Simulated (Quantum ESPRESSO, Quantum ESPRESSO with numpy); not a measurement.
# Calculated records

```cif
data_al7gan8
_symmetry_space_group_name_H-M 'F-43m'
_symmetry_Int_Tables_number 216
_cell_length_a 8.7889
_cell_length_b 8.7889
_cell_length_c 8.7889
_cell_angle_alpha 90.000
_cell_angle_beta 90.000
_cell_angle_gamma 90.000
_cell_volume 678.90
loop_
_atom_site_label
_atom_site_type_symbol
_atom_site_symmetry_multiplicity
_atom_site_Wyckoff_symbol
_atom_site_fract_x
_atom_site_fract_y
_atom_site_fract_z
_atom_site_occupancy
Al1 Al 4 a 0.00000 0.00000 0.00000 1
Al2 Al 24 g 0.25000 0.25000 0.49978 1
Ga1 Ga 4 b 0.50000 0.00000 0.00000 1
N1 N 16 e 0.12507 0.37493 0.37493 1
N2 N 16 e 0.62762 0.12762 0.12762 1
_calc_subject 'Band extrema and thermoelectric coefficients of Al7GaN8 (alloy, x = 0.125, one random ordering in a cell of 16 atoms, cell built by hand)'
_calc_method 'DFT PBEsol, scalar-relativistic, plane waves, GBRV ultrasoft pseudopotentials'
_calc_program 'Quantum ESPRESSO 7.5 and Quantum ESPRESSO with numpy post-processing'
_calc_settings_of_one_run 'cutoff 45 Ry, 4×4×4 k-mesh, fixed occupations, SCF threshold 1.00e-11 Ry'
_calc_cost '6 runs, 12 min in all on 4 MPI ranks of Arm Neoverse V1, shared host (the runs of this entry)'
_calc_notes 'The structure was built from a prototype and need not be the compound’s stable phase. Semilocal functionals usually give gaps that are too small, and light masses that are too light along with them. Spin–orbit coupling is left out, which can shift and split bands of the heavier elements.'
_calc_gap '3.195 eV, direct'
_calc_valence_band_maximum 'Γ'
_calc_conduction_band_minimum 'Γ'
_calc_hole_masses_along_100_from_the_top_branch_down_m '1.38, 1.38, 0.293'
_calc_hole_masses_along_111_from_the_top_branch_down_m '3.99, 3.99, 0.229'
_calc_seebeck_coefficient_at_300_k_n_type_1e19_cm_minus3_x_y_z '-263, -263, -263 µV/K'
_calc_seebeck_coefficient_at_300_k_p_type_1e19_cm_minus3_x_y_z '519, 519, 519 µV/K'
```

[Launcher and loader lines and one remark on files are left out of these logs.]

[Logs are printed without paths, hosts, clocks, repeated set-up lines and the standing remarks that a program may print on its own settings, such as how far it seeks lower states.]

[Hosts, paths, dates, database ids (printed as entryN), source tags and the programs' standing remarks are cut or masked in the printed files.]
